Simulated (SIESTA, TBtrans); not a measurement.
# Green-function transport: 1 layer of Pt in V(100), on the host's in-plane sites, first of a series, part 4 of 4

Aim: the trend of the conductance over a series that starts from 1 layer of Pt in V(100), on the host's in-plane sites. The current runs along the third cell vector; the first and last atoms are layers of the leads.

SIESTA 5.4.2 and TBtrans 5.4.2; LDA, numerical atomic orbitals (DZP), PseudoDojo norm-conserving files converted to PSML; Green functions with half-infinite leads (the session's first sound run).

So far, transmission at the Fermi level: step 4 (T(E) at 0 V, 18 atoms, case layers 1) 0.944; step 6 (2 layers of Pt in V(100), on the host's in-plane sites, case …) 0.764; step 8 (20 atoms, case layers 3) 0.591; step 10 (20 atoms, case layers 4) 0.535; step 12 (22 atoms, case layers 5) 0.554.

### Step 13. The junction at zero bias, 22 atoms, case layers 6

This step: LDA, numerical atomic orbitals (DZP), PseudoDojo norm-conserving files converted to PSML; periodic run of the junction (SIESTA 5.4.2).

System of this step: 6 layers of Pt in V(100), on the host's in-plane sites. The cell holds 22 atoms: 16 V and 6 Pt. Its edges and angles: a = 2.990 Å, b = 2.990 Å, c = 34.418 Å, α = 90.0°, β = 90.0°, γ = 90.0°. Regions: left electrode layer, 6 atoms (6 V); scattering region, 10 atoms (4 V and 6 Pt); right electrode layer, 6 atoms (6 V). The structure's axis is c.

Changed here: layers 6.

File DEV.fdf:

```
SystemLabel DEV
NumberOfAtoms 22
NumberOfSpecies 2
%block ChemicalSpeciesLabel
  1 23 V
  2 78 Pt
%endblock ChemicalSpeciesLabel
LatticeConstant 1.0 Ang
%block LatticeVectors
  2.990000 0.000000 0.000000
  0.000000 2.990000 0.000000
  0.000000 0.000000 34.418334
%endblock LatticeVectors
AtomicCoordinatesFormat Ang
%block AtomicCoordinatesAndAtomicSpecies
  0.000000 0.000000 0.747500 1
  1.495000 1.495000 2.242500 1
  0.000000 0.000000 3.737500 1
  1.495000 1.495000 5.232500 1
  0.000000 0.000000 6.727500 1
  1.495000 1.495000 8.222500 1
  0.000000 0.000000 9.717500 1
  1.495000 1.495000 11.212500 1
  0.000000 0.000000 12.834861 2
  1.495000 1.495000 14.584584 2
  0.000000 0.000000 16.334306 2
  1.495000 1.495000 18.084028 2
  0.000000 0.000000 19.833751 2
  1.495000 1.495000 21.583473 2
  0.000000 0.000000 23.205834 1
  1.495000 1.495000 24.700834 1
  0.000000 0.000000 26.195834 1
  1.495000 1.495000 27.690834 1
  0.000000 0.000000 29.185834 1
  1.495000 1.495000 30.680834 1
  0.000000 0.000000 32.175834 1
  1.495000 1.495000 33.670834 1
%endblock AtomicCoordinatesAndAtomicSpecies
XC.Functional LDA
XC.Authors PW92
PAO.BasisSize DZP
PAO.EnergyShift 0.01 Ry
PAO.SplitNorm 0.15
Mesh.Cutoff 300 Ry
ElectronicTemperature 300 K
Spin non-polarized
MaxSCFIterations 200
SCF.MustConverge true
SCF.DM.Tolerance 0.0001
SCF.H.Tolerance 0.001 eV
SCF.Mixer.Method Pulay
SCF.Mixer.Weight 0.05
SCF.Mixer.History 10
WriteMullikenPop 1
%block kgrid.MonkhorstPack
  10 0 0 0.0
  0 10 0 0.0
  0 0 2 0.0
%endblock kgrid.MonkhorstPack
%block TS.Elecs
  Left
  Right
%endblock TS.Elecs
%block TS.Elec.Left
  HS ELEC.TSHS
  DM-init bulk
  chemical-potential Left
  semi-inf-direction -A3
  electrode-position 1
  bulk true
  Eta 0.0001 eV
  Out-of-core true
  tbt.Out-of-core false
%endblock TS.Elec.Left
%block TS.Elec.Right
  HS ELEC.TSHS
  DM-init bulk
  chemical-potential Right
  semi-inf-direction +A3
  electrode-position end -1
  bulk true
  Eta 0.0001 eV
  Out-of-core true
  tbt.Out-of-core false
%endblock TS.Elec.Right
%block TS.ChemPots
  Left
  Right
%endblock TS.ChemPots
%block TS.ChemPot.Left
  mu V/2
  contour.eq
    begin
      C-Left
      T-Left
    end
%endblock TS.ChemPot.Left
%block TS.Contour.C-Left
  part circle
  from -120.0 eV + V/2 to -10 kT + V/2
  points 40
  method g-legendre
%endblock TS.Contour.C-Left
%block TS.Contour.T-Left
  part tail
  from prev to inf
  points 10
  method g-fermi
%endblock TS.Contour.T-Left
%block TS.ChemPot.Right
  mu -V/2
  contour.eq
    begin
      C-Right
      T-Right
    end
%endblock TS.ChemPot.Right
%block TS.Contour.C-Right
  part circle
  from -120.0 eV - V/2 to -10 kT - V/2
  points 40
  method g-legendre
%endblock TS.Contour.C-Right
%block TS.Contour.T-Right
  part tail
  from prev to inf
  points 10
  method g-fermi
%endblock TS.Contour.T-Right
TS.Elecs.Neglect.Principal true
TS.Contours.Eq.Pole 2.5 eV
%block TS.Contours.nEq
  neq
%endblock TS.Contours.nEq
%block TS.Contour.nEq.neq
  part line
  from -|V|/2 - 5 kT to |V|/2 + 5 kT
  delta 0.02 eV
  method mid-rule
%endblock TS.Contour.nEq.neq
Diag.ParallelOverK true
SaveElectrostaticPotential true
DM.UseSaveDM true
SolutionMethod diagon
TS.HS.Save true
```

The run is started by

```
$ OMP_NUM_THREADS=1 mpirun -n 4 siesta DEV.fdf > s5.scf0.out
```

What it wrote:

```text
[...]
initatomlists: Number of atoms, orbitals, and projectors:     22   418   480
siesta: k-grid: Number of k-points = 116
Attempting to read DM from file... Failed...
InitMesh: MESH = 32 x 32 x 360 = 368640
[...]
iscf     Eharris(eV)        E_KS(eV)     FreeEng(eV)     dDmax    Ef(eV) dHmax(eV)
[...]
scf:   47   -53434.061225   -53434.061230   -53434.139920  0.000057 -5.448210  0.001943
   scf:   48   -53434.061216   -53434.061223   -53434.139921  0.000081 -5.448309  0.001126
   scf:   49   -53434.061222   -53434.061223   -53434.139921  0.000013 -5.448334  0.001059
   scf:   50   -53434.061226   -53434.061224   -53434.139921  0.000020 -5.448348  0.000624
[...]
SCF Convergence by DM+H criterion
max |DM_out - DM_in|         :     0.0000204479
max |H_out - H_in|      (eV) :     0.0006237648
SCF cycle converged after 50 iterations
siesta:         Total =  -53434.061224
siesta:         Fermi =      -5.448348
Job completed
```

The job ended after 8.3 min (4 MPI ranks of Arm Neoverse V1, shared host; peak memory 1.1 GiB).

Counted from each run's Fermi level, the end layer's on-site energies lie 0.0050 eV from those of the bulk electrode, a small step on average. The largest force on an atom between the electrode layers is 1.9 eV/Å, so this geometry lies well off its minimum at this level.

### Step 14. Transmission at zero bias, 22 atoms, case layers 6

This step: LDA, numerical atomic orbitals (DZP), PseudoDojo norm-conserving files converted to PSML; Hamiltonian of the periodic cell between leads' self-energies (TBtrans 5.4.2).

File TBT.fdf:

```
TS.Voltage 0 eV
TBT.HS DEV.TSHS
%block TBT.k
  18 0 0 0.0
  0 18 0 0.0
  0 0 1 0.0
%endblock TBT.k
%block TBT.Contour.line
  from -1.02 eV to 1.02 eV
  delta 0.04 eV
  method mid-rule
%endblock TBT.Contour.line
TBT.T.Bulk true
TBT.DOS.Gf true
TBT.T.Eig 0
TBT.Elecs.Eta 0.0001 eV
%include DEV.fdf
```

The run is started by

```
$ OMP_NUM_THREADS=1 mpirun -n 4 tbtrans TBT.fdf > s5.tbt0.out
```

What it wrote:

```text
[set-up: chosen lines alone; mixer, timer, moment and ruler lines and repeats of a warning are left out throughout]
                           *  WELCOME TO TBtrans  *
reinit: Reading from file TBT.fdf
reinit: System Label: DEV
tbt: Number of transport k-points = 164
tbt: Electronic temperature (reference)             =  300.0000 K
tbt: No applied bias
tbt:           >> Electrodes <<
tbt: >> Left
tbt:   Chemical shift                               =    0.000000 eV
tbt:   Electronic temperature                       =  300.000000 K
[...]
tbt:   Electronic temperature                       =  300.000000 K
tbt:   Electrode self-energy imaginary Eta          =  0.1000E-03 eV
ts:              >> TBtrans contour <<
 Left principal cell is perfect!
 Right principal cell is perfect!
Region (10): [A]-device
  [ 7 -- 16 ]
  [ 1 -- 6 ]
  [ 7 -- 10 ]
  [ 17 -- 22 ]
  [ 13 -- 16 ]
Region (3): [TRI] device region
tbt: [memory] sum of electrode and sparse: 11.178 MB
tbt: Estimated file size of DEV.TBT.nc: 13.443 MB
[...]
Currents (ensure entire Fermi function window):
Left -> Right, V [V] / I [A]:  0.00000     V /  0.00000     A
Left -> Right, V [V] / P [W]:  0.00000     V /  0.00000     W
```

Wall time 5.8 min (4 MPI ranks); peak memory 0.24 GiB.

One spin. The transmission by energy, zero at the Fermi level:

```tsv
energy (eV)	transmission
-1.000	0.435
-0.960	0.460
-0.920	0.417
-0.800	0.460
-0.720	0.496
-0.640	0.605
-0.600	0.494
-0.520	0.509
-0.440	0.475
-0.320	0.447
-0.240	0.552
-0.160	0.569
-0.040	0.475
0.000	0.522
0.040	0.535
0.160	0.484
0.240	0.357
0.320	0.292
0.440	0.234
0.520	0.223
0.600	0.270
0.720	0.230
0.800	0.237
0.920	0.228
1.000	0.237
```

The conductance is 0.508 G0, 0.54 times that of the case layers 1. Per area that is a resistance of 0.00227 Ω µm², or 1.82 fΩ m² once the contact resistance of the lead's 2.565 channels (thermal mean) is taken off.

### Step 15. Comparing the runs

The runs compared:

```tsv
case	conductance (G₀)
layers 1	0.9436
layers 2	0.7263
layers 3	0.5529
layers 4	0.5451
layers 5	0.5595
layers 6	0.5078
```

The runs together. Transmission against energy, zero at the Fermi level:

```tsv
energy (eV)	layers 1	layers 2	layers 3	layers 4	layers 5	layers 6
-1.000	0.631	0.532	0.677	0.328	0.379	0.435
-0.920	0.666	0.571	0.726	0.471	0.489	0.417
-0.880	0.696	0.525	0.762	0.525	0.476	0.399
-0.840	0.679	0.520	0.756	0.530	0.514	0.450
-0.760	0.673	0.496	0.670	0.549	0.487	0.475
-0.680	0.702	0.538	0.674	0.677	0.554	0.570
-0.640	0.718	0.570	0.738	0.609	0.557	0.605
-0.600	0.633	0.523	0.673	0.468	0.525	0.494
-0.520	0.631	0.571	0.544	0.583	0.495	0.509
-0.440	0.577	0.572	0.526	0.616	0.541	0.475
-0.360	0.682	0.551	0.528	0.573	0.509	0.475
-0.280	0.756	0.543	0.577	0.627	0.531	0.521
-0.200	0.887	0.646	0.664	0.640	0.643	0.559
-0.120	0.935	0.687	0.660	0.652	0.687	0.491
-0.040	0.925	0.768	0.560	0.590	0.574	0.475
0.000	0.944	0.764	0.591	0.535	0.554	0.522
0.040	0.943	0.671	0.502	0.511	0.543	0.535
0.080	0.983	0.627	0.465	0.475	0.520	0.505
0.120	0.969	0.603	0.447	0.450	0.508	0.486
0.200	0.942	0.588	0.418	0.448	0.514	0.437
0.280	0.757	0.558	0.417	0.372	0.413	0.299
0.360	0.576	0.496	0.353	0.324	0.288	0.276
0.440	0.563	0.411	0.336	0.272	0.261	0.234
0.520	0.508	0.396	0.351	0.257	0.255	0.223
0.600	0.500	0.416	0.294	0.272	0.251	0.270
0.680	0.482	0.363	0.296	0.259	0.248	0.246
0.760	0.513	0.393	0.271	0.266	0.246	0.225
0.840	0.493	0.395	0.286	0.284	0.214	0.213
0.880	0.526	0.385	0.282	0.279	0.201	0.223
0.920	0.505	0.392	0.282	0.318	0.198	0.228
1.000	0.473	0.401	0.249	0.276	0.262	0.237
```

### Step 16. The series

This step: conductance over a series of junctions (SIESTA post-processed).

The members are gathered to read the trend.

Conductance against layers:

```tsv
layers	conductance (G0 = 2e²/h, a cell)
1.00	0.944
2.00	0.726
3.00	0.553
4.00	0.545
5.00	0.559
6.00	0.508
```

### Step 17. Summary of results

```yaml
conductance_layers_1: 0.944 G₀
conductance_layers_6: 0.508 G₀
```

The conductance goes from 0.944 to 0.508 G0 as the number of layers goes from 1 to 6, falling but for a rise from 4 to 5. In the case layers 1 the junction passes 37 % of what the lead's channels allow. The geometry stands as built, unrelaxed; at zero bias the first case bears forces up to 0.96 eV/Å on atoms away from the electrode layers. In the case layers 3 T(E) doesn't run one way near the Fermi level; it lies from 0.46 to 0.60 within 0.08 eV. The transverse mesh and the energy step were not refined, so the conductance is not shown to be converged. The film keeps the host's in-plane lattice and layer stacking, a strained phase that need not be stable. On a (100) face fcc and bcc stackings are joined by the ratio c/a, 1 for bcc and 1.41 for fcc; the thickest film has 1.17. Spin-orbit coupling is left out. Of the session's 22 records, 8 are not shown: repeated electrode runs and relaxations, cycles of the same form as earlier ones, some side tests of settings, or summaries that rest on unsound runs.

[Logs are printed without paths, hosts, clocks, repeated set-up lines and the standing remarks that a program may print on its own settings, such as how far it seeks lower states.]

[Hosts, paths, dates, database ids (printed as entryN), source tags and the programs' standing remarks are cut or masked in the printed files.]

[The hand estimate by Mott's formula is printed only where it lies within 25 % of the full integral.]
